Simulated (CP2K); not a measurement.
Consider quinoline at its PBE geometry (Å).

```xyz
17

C     2.0951    1.1816   -0.2276
C     2.4559   -0.0709    0.3293
C     1.4933   -1.0217    0.6013
C     0.1254   -0.7594    0.3260
N    -0.7948   -1.7350    0.6078
C    -2.0658   -1.4692    0.3426
C    -2.5311   -0.2481   -0.2086
C    -1.6159    0.7420   -0.4947
C    -0.2409    0.5113   -0.2348
C     0.7735    1.4683   -0.5031
H     2.8691    1.9192   -0.4390
H     3.5039   -0.2818    0.5428
H     1.7464   -1.9922    1.0268
H    -2.7803   -2.2642    0.5752
H    -3.5954   -0.1094   -0.3953
H    -1.9307    1.6978   -0.9169
H     0.4923    2.4317   -0.9318
```

Method: CP2K XAS_TDP, all-electron GAPW, PBEh(45%), aug-cc-pVDZ, TDA, no relativity.

Q: Where do the C K-edge lines lie, and how strong are they?

Leading lines: C1 281.26 eV, C2 281.19 eV, C3 280.86 eV, C4 282.20 eV, C6 281.50 eV and C7 281.20 eV. The leading line of an atom is its first one with 35 % of the strongest within 2.5 eV of its lowest line over the strength cut. 

The first six lines of each atom computed with a strength over 0.0015:

| atom | energy (eV) | states | strength, one atom |
| --- | --- | --- | --- |
| C1 (bonded to 2 C and H) | 281.26 | 1 | 0.0475 |
|  | 283.01 | 1 | 0.0044 |
|  | 284.31 | 1 | 0.0113 |
|  | 285.53 | 1 | 0.0021 |
|  | 286.06 | 2 | 0.0035 |
|  | 286.69 | 1 | 0.0055 |
| C2 (bonded to 2 C and H) | 281.19 | 1 | 0.0479 |
|  | 283.11 | 1 | 0.0040 |
|  | 284.39 | 1 | 0.0112 |
|  | 285.39 | 1 | 0.0017 |
|  | 285.96 | 1 | 0.0020 |
|  | 286.12 | 1 | 0.0044 |
| C3 (bonded to 2 C and H) | 280.86 | 1 | 0.0465 |
|  | 284.00 | 1 | 0.0046 |
|  | 284.49 | 1 | 0.0091 |
|  | 285.20 | 1 | 0.0025 |
|  | 285.82 | 1 | 0.0021 |
|  | 285.99 | 1 | 0.0042 |
| C4 (bonded to 2 C and N) | 282.20 | 1 | 0.0534 |
|  | 283.16 | 1 | 0.0026 |
|  | 287.57 | 1 | 0.0022 |
|  | 287.84 | 1 | 0.0029 |
|  | 288.34 | 1 | 0.0041 |
|  | 288.48 | 1 | 0.0024 |
| C6 (bonded to C, N and H) | 281.50 | 1 | 0.0519 |
|  | 283.83 | 1 | 0.0055 |
|  | 285.28 | 1 | 0.0114 |
|  | 286.22 | 1 | 0.0028 |
|  | 286.92 | 1 | 0.0027 |
|  | 287.42 | 1 | 0.0065 |
| C7 (bonded to 2 C and H) | 281.20 | 1 | 0.0429 |
|  | 282.89 | 1 | 0.0077 |
|  | 284.32 | 1 | 0.0118 |
|  | 285.64 | 1 | 0.0016 |
|  | 286.00 | 2 | 0.0070 |
|  | 286.74 | 1 | 0.0034 |

Lines are vertical, at one geometry, with no vibrational structure. Without a correction of the core level, line positions, and the gaps between valence and Rydberg lines, follow the share of exact exchange. At this level such K lines come out 3 to 6 eV under measured ones. These values hold no scalar relativity, about 0.1 eV for C 1s. Rydberg lines, and the discretised continuum above threshold, depend on the basis and the box.

The run (CP2K, core-level spectrum, PBEh(45%), all-electron, C9H7N, 17 atoms, basis aug-cc-pVDZ) took 5.1 min on 2 threads of Arm Neoverse V1, shared host.

[Banner, clock and machine lines of the logs are left out without a mark of their own.]

[Logs are printed without paths, hosts, clocks, repeated set-up lines and the standing remarks that a program may print on its own settings, such as how far it seeks lower states.]

[Hosts, paths, dates, database ids (printed as entryN), source tags and the programs' standing remarks are cut or masked in the printed files.]
